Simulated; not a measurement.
# SrHfO3 (model cell, started as cubic perovskite with Hf in the octahedra): following an unstable mode, part 2 of 3

Wanted: the energy along a soft mode of SrHfO3 (model cell, started as cubic perovskite with Hf in the octahedra) and the structure at the end.

DFT PBEsol, scalar-relativistic, plane waves, PAW; PAW set soft_1.

So far, highest frequency on the path or at a solved wavevector (cm⁻¹): step 2 (phonons on a q mesh) 866. Also lowest frequency on the path (cm⁻¹): step 2 -176.

The structure was built from a prototype and need not be the compound's stable phase.

## (3) The mode frozen in, largest atomic shift 0 Å

The mode followed lies at q = (0.25, -0.5, -0.5) with frequency 169.7i cm⁻¹, one of the unstable modes though not the softest. At small amplitude the distorted cell has space group no. 140 by a symmetry search on the positions. The undistorted cell that holds it gives the zero of energy on the same k mesh.

System of this step: SrHfO3 (model cell, started as cubic perovskite with Hf in the octahedra). Symmetry: Pm-3m, No. 221, cubic system. Conventional cell: a = 4.106 Å, b = 4.106 Å, c = 4.106 Å, α = 90.00°, β = 90.00°, γ = 90.00°. Sr has 12 O at 2.90 Å nearest. Nearest to Hf lie 6 O at 2.05 Å. O has 2 Hf at 2.05 Å and 4 Sr at 2.90 Å nearest. O has 2 Hf at 2.05 Å and 4 Sr at 2.90 Å nearest. Farther neighbours and most contacts between anions are not listed.

input.yaml

```yaml
crystal:
  lattice:
    - [0.0, -4.1062890954, -4.1062890954]
    - [0.0, -4.1062890954, 4.1062890954]
    - [-8.2125781908, -4.1062890954, 0.0]
  atoms:
    - { symbol: Sr, position: [0.75, 0.75, 0.5] }
    - { symbol: Sr, position: [0.25, 0.25, 0.5] }
    - { symbol: Sr, position: [0.5, 0.5, 0.0] }
    - { symbol: Sr, position: [0.0, 0.0, 0.0] }
    - { symbol: Hf, position: [0.375, 0.875, 0.25] }
    - { symbol: Hf, position: [0.875, 0.375, 0.25] }
    - { symbol: Hf, position: [0.125, 0.625, 0.75] }
    - { symbol: Hf, position: [0.625, 0.125, 0.75] }
    - { symbol: O, position: [0.625, 0.625, 0.25] }
    - { symbol: O, position: [0.125, 0.125, 0.25] }
    - { symbol: O, position: [0.375, 0.375, 0.75] }
    - { symbol: O, position: [0.875, 0.875, 0.75] }
    - { symbol: O, position: [0.625, 0.125, 0.25] }
    - { symbol: O, position: [0.125, 0.625, 0.25] }
    - { symbol: O, position: [0.375, 0.875, 0.75] }
    - { symbol: O, position: [0.875, 0.375, 0.75] }
    - { symbol: O, position: [0.25, 0.75, 0.5] }
    - { symbol: O, position: [0.75, 0.25, 0.5] }
    - { symbol: O, position: [0.0, 0.5, 0.0] }
    - { symbol: O, position: [0.5, 0.0, 0.0] }
kpoints:
  mp_grid: { grid: [4, 4, 4] }
hamiltonian:
  xc: pbesol
  pseudopotentials: { kind: paw, paw: { folder: soft_1 }, xc_functional: pbe }
scf:
  occupations: { method: gaussian, width: 0.02 }
output:
  forces: true
  stress: true
  eigenvalues: true
```

The run is started by

```console
$ dft run input.yaml --threads 4 --pin off --max-ram 16384MiB --backend cpu --events-out ev --progress --plain --runs-dir out
```

Numbers of over 12 decimals in the logs are rounded to 6 here.

The program printed:

```text
[...]
Crystal: 20 atoms, lattice volume = 276.955 Å³
Basis set: ecut = 420 eV, 5419 PW (Γ), exchange–correlation on 80×80×128 points (8 copies of the dense FFT grid, shifted against one another)
Bands: 130, of which v1, the nominal top of the filled ones, is band 108 counted from 1 (107 counted from 0)
Symmetry: 64 space group operations
[...]
k-points: 13 of 64
[...]
k-point 0: bands = [... 104 lower, 10.1689, 10.1689, 10.3089, 10.3089, 14.0687, 14.0687, 14.0687, 14.6441, ... 13 higher]
  k-point 1: bands = [... 104 lower, 10.1896, 10.1896, 10.2837, 10.3346, 14.1369, 14.4582, 14.4582, 14.5380, ... 13 higher]
  k-point 2: bands = [... 104 lower, 10.2734, 10.3450, 10.3450, 10.3451, 14.3196, 14.3196, 15.3857, 15.3857, ... 13 higher]
  k-point 12: bands = [... 104 lower, 9.8537, 9.8537, 10.1658, 10.1658, 14.9929, 14.9929, 16.5776, 16.5776, ... 13 higher]
[key lines of the parts left out:]
SCF converged after 11 iterations
Free energy (F): -83131.121234 eV
Fermi energy:    12.206918 eV
P = ⅓ Tr σ = -0.0049 GPa (-0.049 kbar)
```

It took 12 s on 4 threads of Arm Neoverse V1, shared host; peak memory 1.2 GiB.

Numbers from this step:

```yaml
pressure: -0.004868 GPa
energy_from_the_undistorted_cell: 0 meV/atom
```

At this level the gap is 3.72 eV on the k-mesh of the self-consistent run, which can miss the band edges.

## (4) The mode frozen in, largest atomic shift 0.45 Å

The atoms are moved along the unstable eigenvector, the largest shift by 0.45 Å, with the cell fixed.

Edit input.yaml of step 3 so:

```diff
@@ -14,10 +14,10 @@
     - { symbol: Hf, position: [0.625, 0.125, 0.75] }
-    - { symbol: O, position: [0.625, 0.625, 0.25] }
-    - { symbol: O, position: [0.125, 0.125, 0.25] }
-    - { symbol: O, position: [0.375, 0.375, 0.75] }
-    - { symbol: O, position: [0.875, 0.875, 0.75] }
-    - { symbol: O, position: [0.625, 0.125, 0.25] }
-    - { symbol: O, position: [0.125, 0.625, 0.25] }
-    - { symbol: O, position: [0.375, 0.875, 0.75] }
-    - { symbol: O, position: [0.875, 0.375, 0.75] }
+    - { symbol: O, position: [0.5702060011, 0.5702060011, 0.25] }
+    - { symbol: O, position: [0.1797939989, 0.1797939989, 0.25] }
+    - { symbol: O, position: [0.4297939989, 0.4297939989, 0.75] }
+    - { symbol: O, position: [0.8202060011, 0.8202060011, 0.75] }
+    - { symbol: O, position: [0.6797939989, 0.0702060011, 0.25] }
+    - { symbol: O, position: [0.0702060011, 0.6797939989, 0.25] }
+    - { symbol: O, position: [0.3202060011, 0.9297939989, 0.75] }
+    - { symbol: O, position: [0.9297939989, 0.3202060011, 0.75] }
     - { symbol: O, position: [0.25, 0.75, 0.5] }
```

The program printed:

```text
[...]
Crystal: 20 atoms, lattice volume = 276.955 Å³
Basis set: ecut = 420 eV, 5419 PW (Γ), exchange–correlation on 80×80×128 points (8 copies of the dense FFT grid, shifted against one another)
Bands: 130, of which v1, the nominal top of the filled ones, is band 108 counted from 1 (107 counted from 0)
Symmetry: 16 space group operations
[...]
k-points: 13 of 64
[...]
k-point 0: bands = [... 104 lower, 9.8813, 9.9848, 10.0156, 10.0156, 13.9533, 13.9533, 14.3452, 14.7640, ... 13 higher]
  k-point 1: bands = [... 104 lower, 9.9443, 9.9443, 9.9934, 9.9934, 14.2959, 14.2959, 14.3956, 14.6890, ... 13 higher]
  k-point 2: bands = [... 104 lower, 9.9546, 9.9546, 10.1053, 10.1053, 14.5188, 14.5422, 14.9518, 14.9518, ... 13 higher]
  k-point 12: bands = [... 104 lower, 9.6389, 9.6389, 9.9469, 9.9469, 14.7821, 14.7821, 15.9718, 15.9718, ... 13 higher]
[key lines of the parts left out:]
SCF converged after 11 iterations
Free energy (F): -83131.669647 eV
Fermi energy:    12.029286 eV
P = ⅓ Tr σ = -3.3210 GPa (-33.210 kbar)
```

Run time: 10 s. Hardware: 4 threads; peak memory 1.2 GiB.

Numbers from this step:

| Quantity | Value |
| --- | --- |
| pressure | -3.321 GPa |
| gap on the k-mesh | 3.848 eV |
| energy from the undistorted cell | -27.42 meV/atom |

The energy, extrapolated to zero smearing, is -27.42 meV/atom against the undistorted cell.

The run ends at a pressure of -3.32 GPa, with forces up to 0.11 eV/Å.

## (5) Energy along the mode, all amplitudes (two of the runs are shown above)

An imaginary frequency means negative curvature, so the energy should fall and then rise again as anharmonic terms take over.

This step gave:

| Property | Result |
| --- | --- |
| depth at the lowest point sampled | 27.42 meV/atom |
| largest atomic shift at that point | 0.45 Å |

Table of energy from the parent by largest atomic shift:

```
largest atomic shift (Å)  energy from the parent (meV/atom)
                   0.000                                  0
                   0.040                             -0.539
                   0.080                              -2.12
                   0.140                              -6.21
                   0.220                              -13.8
                   0.320                              -23.6
                   0.450                              -27.4
                   0.600                             -0.547
```

Displacement at unit largest shift by atom:

```
atom  x (Å)  y (Å)  z (Å)  size
 Sr1   0.00   0.00   0.00  0.00
 Sr2   0.00   0.00   0.00  0.00
 Sr3   0.00   0.00   0.00  0.00
 Sr4   0.00   0.00   0.00  0.00
 Hf5   0.00   0.00   0.00  0.00
 Hf6   0.00   0.00   0.00  0.00
 Hf7   0.00   0.00   0.00  0.00
 Hf8   0.00   0.00   0.00  0.00
  O9   0.00   1.00   0.00  1.00
 O10   0.00  -1.00   0.00  1.00
 O11   0.00  -1.00   0.00  1.00
 O12   0.00   1.00   0.00  1.00
 O13   0.00   0.00  -1.00  1.00
 O14   0.00   0.00   1.00  1.00
 O15   0.00   0.00   1.00  1.00
 O16   0.00   0.00  -1.00  1.00
 O17   0.00   0.00   0.00  0.00
 O18   0.00   0.00   0.00  0.00
 O19   0.00   0.00   0.00  0.00
 O20   0.00   0.00   0.00  0.00
```

The lowest of the steps tried is at 0.45 Å, 27.4 meV/atom below the parent; the bottom of the well need not coincide with a step.

[end of part 2 of 3]

[Logs are printed without paths, hosts, clocks, repeated set-up lines and the standing remarks that a program may print on its own settings, such as how far it seeks lower states.]

[Hosts, paths, dates, database ids (printed as entryN), source tags and the programs' standing remarks are cut or masked in the printed files.]
